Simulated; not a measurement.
# Simulated STM of F-SnSn-F chair, 2 layers, AB

Aim: Tersoff-Hamann images and vacuum spectra of F-SnSn-F chair, 2 layers, AB.

Calculated with an electronic-structure code; plane-wave DFT, PBE-D3(BJ), built-in PAW, in the first sound run; inputs show where later runs differ.

## 1. The starting structure

The cell holds 8 atoms: 4 F and 4 Sn. Its edges and angles: a = 4.587 Å, b = 4.587 Å, c = 55.793 Å, α = 90.0°, β = 90.0°, γ = 120.0°. Vacuum lies along c.

## 2. Relaxing the slab

The starting cell is a guess, so the in-plane lattice and the atoms are relaxed first, with the slab cut off from its images along the normal.

input.yaml reads:

```yaml
crystal:
  lattice:
    - [4.587, 0.0, 0.0]
    - [-2.2935, 3.9724585272, 0.0]
    - [0.0, 0.0, 55.7933333359]
  atoms:
    - { symbol: F, position: [0.6666666667, 0.3333333333, 0.3889353567] }
    - { symbol: Sn, position: [0.6666666667, 0.3333333333, 0.4240650018] }
    - { symbol: Sn, position: [0.3333333333, 0.6666666667, 0.4406739157] }
    - { symbol: F, position: [0.3333333333, 0.6666666667, 0.4758035608] }
    - { symbol: F, position: [0.0, 0.0, 0.5241964392] }
    - { symbol: Sn, position: [0.0, 0.0, 0.5593260843] }
    - { symbol: Sn, position: [0.6666666667, 0.3333333333, 0.5759349982] }
    - { symbol: F, position: [0.6666666667, 0.3333333333, 0.6110646433] }
  periodic: [true, true, false]
kpoints:
  mp_grid: { grid: [7, 7, 1] }
hamiltonian:
  xc: pbe
  dispersion: d3bj
scf:
  occupations: { method: fermi_dirac, width: 0.05 }
  convergence: { dr2_threshold: 1.0e-09 }
relax:
  f_tol: 0.015
  max_steps: 90
  cell: {}
output:
  write_potential: true
  write_density: true
  volumetric_format: npy
```

Command:

```bash
$ dft run input.yaml --threads 4 --pin off --max-ram 12288MiB --backend cpu --events-out ev --progress --plain --runs-dir out
```

Numbers of over 12 decimals in the logs are rounded to 6 here.

The program printed:

```text
Warning: relax.cell: scf.convergence.dr2_threshold = 1e-9 eV is looser than the 1.59533721962e-10 eV advised for a relaxation that steers and ends on the stress (1e-10 eV for each atom of the cell: 8, times the square of relax.cell.stress_2d_tol = 0.05 N/m over 22.4 Å (the atoms' height at the walk's start and 5 Å past either face), 2.233e-2 GPa, over a crystal's default 0.05). What an SCF threshold leaves in a stress goes as its square root, and in the free energy as the threshold itself, and one threshold admits the most on a small cell: [figures from the program's tests cut] Set scf.convergence.dr2_threshold to 1.59533721962e-10 eV or tighter. [rest of the remark cut]
Engine: dft, aarch64-unknown-linux-gnu
Pseudopotentials: kind: paw
Pseudopotential: F, paw, valence charge 7, recommended cutoff 420 eV (normal), F.paw
Pseudopotential: Sn, paw, valence charge 14, recommended cutoff 420 eV (normal), Sn.paw
Functional definition: PBE
  parameter kappa = 0.804
  parameter beta = 0.066725
  exchange = pbe_x(kappa = kappa, mu = beta*pi^2/3)
  correlation = pbe_c(beta = beta)
Crystal: 8 atoms, lattice volume = 1016.648 Å³
Basis set: ecut = 420 eV, 20029 PW (Γ), exchange–correlation on 64×64×750 points (8 copies of the dense FFT grid, shifted against one another)
Bands: 51, of which v1, the nominal top of the filled ones, is band 42 counted from 1 (41 counted from 0)
Symmetry: 12 space group operations
Space group: P-3m1 (ITA 164), of the structure as read, at distance tolerance 1.0e-4 Å
k-points: 8 of 49
Non-local potential: F, projectors of the file, l = 0: 2, l = 1: 2, l = 2: 1
Non-local potential: Sn, projectors of the file, l = 0: 2, l = 1: 2, l = 2: 2, l = 3: 2
PAW form: soft (Blöchl's): semilocal exchange-correlation on the pseudo side does not see the compensation charge
PAW one-centre angular grid: F, 110 points (default); XC on 64 Gauss nodes
PAW one-centre angular grid: Sn, 590 points (default); XC on 64 Gauss nodes
Initial density: superposition of atomic densities (neutral atoms: chi_scale 0, normalization atom), corrected by the library's trained network
Initial wavefunctions: pseudopotential atomic-orbital guess
Functional: x = pbe(κ = 0.804, μ = 0.219515), c = pbe(β = 0.066725)
SCF iter   1: F=—  HF=-27330.074868 eV  |F-HF|=—  |Δ(HF+E_count)|=         —  Δρ=3.04e-3  dr2=1.85e-1  ethr=1.77e-3  ⟨swp⟩=16.6  Hψ=2532  notcnv=0  defer=3
preconditioner: auto → LDOS  [insulator: Δε(μ)=0.224 eV  Ē_g=7.818 eV  σ=0.050 eV  W_gap=0.79  n_scr=120 (ndim 8)  ℏωp=7.0 eV  f_vac=0.781  D(μ)=0.34/eV (n_scr^D=4)  ε∞_Penn≈1.8  β→1.0]
SCF iter   2: F=—  HF=-27330.105994 eV  |F-HF|=—  |Δ(HF+E_count)|=   3.11e-2  Δρ=5.74e-3  dr2=3.50e-1  ethr=2.20e-4  ⟨swp⟩=4.1  Hψ=1078  notcnv=0  defer=24
SCF iter   3: F=—  HF=-27330.022239 eV  |F-HF|=—  |Δ(HF+E_count)|=   8.38e-2  Δρ=5.40e-4  dr2=1.91e-3  ethr=2.20e-4  ⟨swp⟩=3.6  Hψ=964  notcnv=0  defer=24
SCF iter   4: F=—  HF=-27330.021354 eV  |F-HF|=—  |Δ(HF+E_count)|=   8.84e-4  Δρ=1.75e-4  dr2=2.89e-4  ethr=2.28e-6  ⟨swp⟩=3.5  Hψ=970  notcnv=0  defer=24
SCF iter   5: F=—  HF=-27330.021357 eV  |F-HF|=—  |Δ(HF+E_count)|=   2.34e-6  Δρ=6.74e-5  dr2=5.39e-5  ethr=3.45e-7  ⟨swp⟩=2.9  Hψ=806  notcnv=0  defer=24
SCF iter   6: F=—  HF=-27330.021318 eV  |F-HF|=—  |Δ(HF+E_count)|=   3.83e-5  Δρ=1.98e-5  dr2=4.80e-6  ethr=6.42e-8  ⟨swp⟩=3.0  Hψ=835  notcnv=0  defer=24
SCF iter   7: F=—  HF=-27330.021394 eV  |F-HF|=—  |Δ(HF+E_count)|=   7.51e-5  Δρ=5.96e-6  dr2=2.30e-7  ethr=5.72e-9  ⟨swp⟩=3.1  Hψ=772  notcnv=0  defer=24
SCF iter   8: F=—  HF=-27330.021394 eV  |F-HF|=—  |Δ(HF+E_count)|=   7.79e-7  Δρ=2.47e-6  dr2=4.41e-8  ethr=2.74e-10  ⟨swp⟩=3.4  Hψ=888  notcnv=0  defer=24
SCF iter   9: F=—  HF=-27330.021394 eV  |F-HF|=—  |Δ(HF+E_count)|=   5.22e-8  Δρ=8.52e-7  dr2=5.82e-9  ethr=5.24e-11  ⟨swp⟩=3.4  Hψ=856  notcnv=0  defer=24
SCF iter  10: F=-27330.021394 eV  HF=-27330.021394 eV  |F-HF|=1.25e-9  |Δ(HF+E_count)|=   1.13e-9  Δρ=2.15e-7  dr2=2.42e-10  ethr=1.19e-12  ⟨swp⟩=12.4  Hψ=3170  notcnv=0
SCF 1 converged in 10 iterations: F = -27330.021394 eV  dr2 = 2.42e-10
  greatest PAW one-centre occupation: 0.992 electrons in one spin orbital (limit 2), on the Sn atom at site 5 (counted from 0), in its partial waves of l = 2
relax step   1: F+E_penalty+E_count = -27330.02139435 eV  Δ(F+E_penalty+E_count) = +0.000e0 eV  max|allowed force component| = 2.588e-1 eV/Å  Δτ_max = 0.0000 Å  P = +4.737 N/m  Ω = 1016.648 Å³  fix = [c, alpha, beta]  reactions: c +0.000 N/m  (10 SCF iters, accepted)
Crystal: 8 atoms, lattice volume = 1080.814 Å³
Basis set: ecut = 420 eV, 21013 PW (Γ), exchange–correlation on 64×64×750 points (8 copies of the dense FFT grid, shifted against one another)
Initial density: handed on by an earlier stage of this run
Initial wavefunctions: those handed on with the density
iter 1 solved again at ethr=8.06e-4 eV; its pass at ethr=3.10e-3 eV (dr2=6.77e-1 eV) is discarded
SCF iter   1: F=—  HF=-27330.538125 eV  |F-HF|=—  |Δ(HF+E_count)|=         —  Δρ=1.34e-2  dr2=6.74e-1  ethr=8.06e-4  ⟨swp⟩=2.4  Hψ=2842  notcnv=0
preconditioner: auto → LDOS  [insulator: Δε(μ)=1.194 eV  Ē_g=17.015 eV  σ=0.050 eV  W_gap=0.58  n_scr=132 (ndim 8)  ℏωp=9.8 eV  f_vac=0.801  D(μ)=1.03/eV (n_scr^D=6)  ε∞_Penn≈1.3  β→1.0]
SCF iter   2: F=—  HF=-27330.543472 eV  |F-HF|=—  |Δ(HF+E_count)|=   5.35e-3  Δρ=9.12e-3  dr2=5.57e-1  ethr=8.03e-4  ⟨swp⟩=5.0  Hψ=922  notcnv=0  defer=1
SCF iter   3: F=—  HF=-27330.404795 eV  |F-HF|=—  |Δ(HF+E_count)|=   1.39e-1  Δρ=3.55e-3  dr2=8.25e-2  ethr=6.63e-4  ⟨swp⟩=3.6  Hψ=1003  notcnv=0  defer=22
SCF iter   4: F=—  HF=-27330.384558 eV  |F-HF|=—  |Δ(HF+E_count)|=   2.02e-2  Δρ=4.31e-4  dr2=1.23e-3  ethr=9.82e-5  ⟨swp⟩=3.0  Hψ=886  notcnv=0  defer=22
SCF iter   5: F=—  HF=-27330.384365 eV  |F-HF|=—  |Δ(HF+E_count)|=   1.93e-4  Δρ=9.62e-5  dr2=4.59e-5  ethr=1.47e-6  ⟨swp⟩=3.8  Hψ=920  notcnv=0  defer=22
SCF iter   6: F=—  HF=-27330.384370 eV  |F-HF|=—  |Δ(HF+E_count)|=   4.56e-6  Δρ=1.95e-5  dr2=2.34e-6  ethr=5.46e-8  ⟨swp⟩=3.0  Hψ=836  notcnv=0  defer=22
SCF iter   7: F=—  HF=-27330.384442 eV  |F-HF|=—  |Δ(HF+E_count)|=   7.27e-5  Δρ=8.14e-6  dr2=6.14e-7  ethr=2.78e-9  ⟨swp⟩=3.0  Hψ=893  notcnv=0  defer=22
SCF iter   8: F=—  HF=-27330.384442 eV  |F-HF|=—  |Δ(HF+E_count)|=   7.45e-8  Δρ=2.08e-6  dr2=3.53e-8  ethr=7.31e-10  ⟨swp⟩=3.6  Hψ=889  notcnv=0  defer=22
SCF iter   9: F=—  HF=-27330.384442 eV  |F-HF|=—  |Δ(HF+E_count)|=   6.58e-8  Δρ=7.39e-7  dr2=3.96e-9  ethr=4.20e-11  ⟨swp⟩=3.1  Hψ=842  notcnv=0  defer=22
[...]
relax step  18: F+E_penalty+E_count = -27331.54541772 eV  Δ(F+E_penalty+E_count) = -1.249e-1 eV  max|allowed force component| = 3.078e-3 eV/Å  Δτ_max = 0.0000 Å  P = +1.158 N/m  Ω = 1157.431 Å³  fix = [c, alpha, beta]  reactions: c +0.000 N/m  stress off target by 1.16e0 N/m on what of the cell is left free  SCF on the basis re-selected at this cell (its energy is not comparable with the rows above)  (7 SCF iters)
relax step  19: F+E_penalty+E_count = -27331.55827122 eV  Δ(F+E_penalty+E_count) = -1.285e-2 eV  max|allowed force component| = 1.843e-2 eV/Å  Δτ_max = 0.0296 Å  P = +0.265 N/m  Ω = 1186.084 Å³  energy of the carried Pulay correction = -1.001e-2 eV  fix = [c, alpha, beta]  reactions: c +0.000 N/m  (8 SCF iters, accepted)
relax step  20: F+E_penalty+E_count = -27331.55650035 eV  Δ(F+E_penalty+E_count) = +1.771e-3 eV  max|allowed force component| = 1.061e-2 eV/Å  Δτ_max = 0.0175 Å  P = +0.027 N/m  Ω = 1195.265 Å³  energy of the carried Pulay correction = -1.368e-2 eV  fix = [c, alpha, beta]  reactions: c +0.000 N/m  (8 SCF iters, accepted)
relax step  21: F+E_penalty+E_count = -27331.57131260 eV  Δ(F+E_penalty+E_count) = -1.481e-2 eV  max|allowed force component| = 1.042e-2 eV/Å  Δτ_max = 0.0000 Å  P = +0.085 N/m  Ω = 1195.265 Å³  fix = [c, alpha, beta]  reactions: c +0.000 N/m  stress off target by 8.55e-2 N/m on what of the cell is left free  SCF on the basis re-selected at this cell (its energy is not comparable with the rows above)  (6 SCF iters)
relax step  22: F+E_penalty+E_count = -27331.57016583 eV  Δ(F+E_penalty+E_count) = +1.147e-3 eV  max|allowed force component| = 7.677e-3 eV/Å  Δτ_max = 0.0147 Å  P = +0.004 N/m  Ω = 1199.636 Å³  energy of the carried Pulay correction = -1.349e-3 eV  fix = [c, alpha, beta]  reactions: c +0.000 N/m  (8 SCF iters, accepted)
iter 1 solved again at ethr=4.33e-7 eV; its pass at ethr=3.10e-3 eV (dr2=3.64e-4 eV) is discarded
SCF iter   1: F=—  HF=-27331.571474 eV  |F-HF|=—  |Δ(HF+E_count)|=         —  Δρ=1.52e-5  dr2=4.63e-7  ethr=4.33e-7  ⟨swp⟩=6.0  Hψ=4101  notcnv=0  defer=1
eigensolver tolerance schedule: the retry pair's looser diagonalisation over-reported the residual by 784.55 of it (diagonalisation noise at 0.12 of the residual, at the tolerance the schedule requests for it); recorded, not acted on — ethr = c·dr2/N_el stays at c = 1.0e-1
preconditioner: auto → LDOS  [insulator: Δε(μ)=0.128 eV  Ē_g=17.879 eV  σ=0.050 eV  W_gap=0.51  n_scr=132 (ndim 8)  ℏωp=9.8 eV  f_vac=0.833  D(μ)=0.95/eV (n_scr^D=6)  ε∞_Penn≈1.3  β→1.0]
SCF iter   2: F=—  HF=-27331.571527 eV  |F-HF|=—  |Δ(HF+E_count)|=   5.32e-5  Δρ=1.34e-5  dr2=1.43e-6  ethr=5.52e-10  ⟨swp⟩=5.0  Hψ=1370  notcnv=0
SCF iter   3: F=—  HF=-27331.571527 eV  |F-HF|=—  |Δ(HF+E_count)|=   2.05e-7  Δρ=3.35e-6  dr2=6.02e-8  ethr=5.52e-10  ⟨swp⟩=2.8  Hψ=761  notcnv=0
SCF iter   4: F=—  HF=-27331.571526 eV  |F-HF|=—  |Δ(HF+E_count)|=   3.63e-7  Δρ=1.38e-6  dr2=9.50e-9  ethr=7.16e-11  ⟨swp⟩=3.0  Hψ=824  notcnv=0
SCF iter   5: F=—  HF=-27331.571527 eV  |F-HF|=—  |Δ(HF+E_count)|=   4.94e-7  Δρ=4.88e-7  dr2=2.20e-9  ethr=1.13e-11  ⟨swp⟩=3.0  Hψ=851  notcnv=0
SCF iter   6: F=-27331.571527 eV  HF=-27331.571527 eV  |F-HF|=9.69e-9  |Δ(HF+E_count)|=   2.81e-8  Δρ=5.79e-8  dr2=3.52e-11  ethr=1.19e-12  ⟨swp⟩=31.1  Hψ=3694  notcnv=0
SCF 23 converged in 6 iterations: F = -27331.571527 eV  dr2 = 3.52e-11
relax step  23: F+E_penalty+E_count = -27331.57152693 eV  Δ(F+E_penalty+E_count) = -1.361e-3 eV  max|allowed force component| = 7.738e-3 eV/Å  Δτ_max = 0.0000 Å  P = +0.009 N/m  Ω = 1199.636 Å³  fix = [c, alpha, beta]  reactions: c +0.000 N/m  stress off target by 9.34e-3 N/m on what of the cell is left free  SCF on the basis re-selected at this cell (its energy is not comparable with the rows above)  (6 SCF iters)
basis re-selected at this cell: Δ(F+E_penalty+E_count) = -1.361e-3 eV, ΔP = +0.005 N/m vs the last step (what re-selecting the basis moved, of the pressure what is left beyond the Pulay correction that the steps carried, after the strain that the cell walked since its last selection, with what the two solves' SCF thresholds leave and, on support functions, any second-order correction that the steps lacked; it is no m [...]
WARN: The output density's exchange-correlation potential varies sharply where the density is thin. Do not read a vacuum level from v_tot or v_xc, or from such a field of the output density. On a cell that repeats whose density bears no net charge and no dipole along the vacuum's axis use v_es (v_loc + v_h of the components); under efield.dipole_correction with no amplitude use v_es + v_field, which holds any externa [...]
SCF converged after 6 iterations
Free energy (F): -27331.571527 eV
Harris-Foulkes:  -27331.571527 eV  (|F-HF|=9.69e-9)
Internal energy: -27331.563574 eV  (E = F + TS)
E sigma→0 (E₀):  -27331.567550 eV
Entropy (-TS):   -0.007953 eV (-0.994 meV/atom)
Fermi energy:    -6.927565 eV
--- Per-component energies (eV) ---
  E_band       = -1760.188643
  E_kinetic    = 1567.696225
  E_local      = -340941.656963  (includes V_loc(G=0)·N_el)
  E_nonlocal   = 165.438899
  E_hartree    = 169963.459311
  E_xc         = -1844.817507
  E_vxc        = -787.122311  (∫ρ·V_xc dr)
  E_paw        = -17351.123662  (= ΣΔE_a)
  E_vpaw       = -1691.470505  (= ΣTr[D̂ρ^β])
  E_aug_tail   = 0.008184  (compensation charges beyond the density's cutoff)
  E_ewald      = 161110.450970
  E_disp       = -1.019030  (pairwise vdW)
  E_smearing   = -0.007953  (= −TS)
  E_closure    = 0.000000  (closes the sum)
  Σ components = -27331.571527   (vs F -27331.571527, Δ=0.00e0)
--- Forces (eV/Å), atoms counted from 1 ---
  atom   1  F      0.00000000    -0.00000000    -0.00551186
  atom   2  Sn     0.00000000     0.00000000    -0.00615076
  atom   3  Sn     0.00000000     0.00000000     0.00773833
  atom   4  F      0.00000000    -0.00000000     0.00588139
  atom   5  F      0.00000000     0.00000000    -0.00588139
  atom   6  Sn     0.00000000    -0.00000000    -0.00773833
  atom   7  Sn     0.00000000    -0.00000000     0.00615076
  atom   8  F     -0.00000000    -0.00000000     0.00551186
  max |Σ_I F_I| component: 2.02e-17 eV/Å
--- 2D stress c σ (N/m, compression-positive) ---
        0.009340      -0.000000       0.000000
       -0.000000       0.009340      -0.000000
        0.000000      -0.000000       0.000000
  P = ½ c Tr σ = 0.0093 N/m
--- Band table (eV; the first three rows and the last of 8) ---
  k-point 0: bands = [... 38 lower, -8.0384, -7.6182, -7.0754, -7.0754, -6.9040, -6.9040, -5.6529, -4.4675, ... 5 higher]
  k-point 1: bands = [... 38 lower, -8.8791, -8.6789, -7.2743, -7.0323, -6.2179, -5.8564, -5.3503, -4.3775, ... 5 higher]
  k-point 2: bands = [... 38 lower, -9.6088, -9.5854, -7.6145, -7.2738, -5.5644, -5.3196, -4.8187, -3.9247, ... 5 higher]
  k-point 7: bands = [... 38 lower, -10.0044, -10.0006, -8.2433, -8.1756, -4.1881, -3.4632, -3.4113, -3.3414, ... 5 higher]
  the weakly bound empty levels are not read free of the cell's end (no_gap_told)
--- Relaxed structure (20 steps of the walk, 19 accepted, 3 SCFs on fresh bases) ---
  F+E_penalty+E_count = -27331.57152693 eV   max|allowed force component| = 7.738e-3 eV/Å   (the final SCF, on the basis selected at the relaxed cell)
  cell:  # Å, volume = 1199.6360 Å³
    - [4.982741, 0, 0]
    - [-2.491370, 4.315180, 0]
    - [0, 0, 55.7933333359]
  atoms:
    - { symbol: F, position: [0.666667, 0.333333, 0.425776] }
    - { symbol: Sn, position: [0.666667, 0.333333, 0.460987] }
    - { symbol: Sn, position: [0.333333, 0.666667, 0.469948] }
    - { symbol: F, position: [0.333333, 0.666667, 0.506554] }
    - { symbol: F, position: [2.3129646340972153e-18, 1.3877787809430047e-17, 0.493446] }
    - { symbol: Sn, position: [2.3129646340972137e-18, 1.387778780943004e-17, 0.530052] }
    - { symbol: Sn, position: [0.666667, 0.333333, 0.539013] }
    - { symbol: F, position: [0.666667, 0.333333, 0.574224] }
```

The job ended after 3.6 min (4 threads of Arm Neoverse V1, shared host; peak memory 2 GiB; 14 min of CPU time).

The steps of the relaxation (22 of 23):

| step | energy less that of the first step (eV) | largest force component (eV/Å) | volume (Å³) |
| --- | --- | --- | --- |
| 1 | 0.0000 | 0.2588 | 1016.65 |
| 2 | -0.3630 | 0.1517 | 1080.81 |
| 3 | -0.4698 | 0.0852 | 1181.59 |
| 4 | -0.5063 | 0.0536 | 1157.22 |
| 5 | -0.5090 | 0.0428 | 1156.89 |
| 6 | -0.5428 | 0.0383 | 1145.23 |
| 7 | -0.5853 | 0.0546 | 1143.61 |
| 8 | -0.6445 | 0.0547 | 1149.91 |
| 9 | -0.7009 | 0.3142 | 1164.48 |
| 10 | -0.8122 | 0.3170 | 1157.00 |
| 11 | -0.9654 | 0.4589 | 1154.56 |
| 13 | -1.3255 | 0.6408 | 1149.30 |
| 14 | -1.3899 | 0.2776 | 1154.93 |
| 15 | -1.2472 | 0.6366 | 1204.65 |
| 16 | -1.3981 | 0.0258 | 1160.12 |
| 17 | -1.3991 | 0.0061 | 1157.43 |
| 18* | -1.5240 | 0.0031 | 1157.43 |
| 19 | -1.5369 | 0.0184 | 1186.08 |
| 20 | -1.5351 | 0.0106 | 1195.26 |
| 21* | -1.5499 | 0.0104 | 1195.26 |
| 22 | -1.5488 | 0.0077 | 1199.64 |
| 23* | -1.5501 | 0.0077 | 1199.64 |

Relaxation steps marked * repeat the geometry before them on a plane-wave basis chosen anew for their cell, so energy and pressure can jump there. Other such steps can lie between the rows shown. Relaxation step 15 was tried and not accepted.

The run keeps the 12 symmetry operations that it works with, so distortions that break them were not tested.

| cell as run | before | after | change |
| --- | --- | --- | --- |
| a (Å) | 4.587 | 4.983 | +8.6 % |
| b (Å) | 4.587 | 4.983 | +8.6 % |

The atoms that moved most (Å, along periodic axes as changes of fractional coordinates times the final cell, across vacuum about the mean position):

| atom | dx | dy | dz | length |
| --- | --- | --- | --- | --- |
| Sn7 | 0.000 | 0.000 | -2.060 | 2.060 |
| Sn2 | 0.000 | 0.000 | 2.060 | 2.060 |
| F1 | 0.000 | 0.000 | 2.055 | 2.055 |
| F8 | 0.000 | 0.000 | -2.055 | 2.055 |
| F4 | 0.000 | 0.000 | 1.716 | 1.716 |
| F5 | 0.000 | 0.000 | -1.716 | 1.716 |
| Sn6 | 0.000 | 0.000 | -1.633 | 1.633 |
| Sn3 | 0.000 | 0.000 | 1.633 | 1.633 |

This step gave:

```
energy at zero smearing : -27331.5676 eV
```

The lattice constant a goes from 4.587 to 4.983 Å.

(Part 1 of 4 ends here.)

[Logs are printed without paths, hosts, clocks, repeated set-up lines and the standing remarks that a program may print on its own settings, such as how far it seeks lower states.]

[Hosts, paths, dates, database ids (printed as entryN), source tags and the programs' standing remarks are cut or masked in the printed files.]
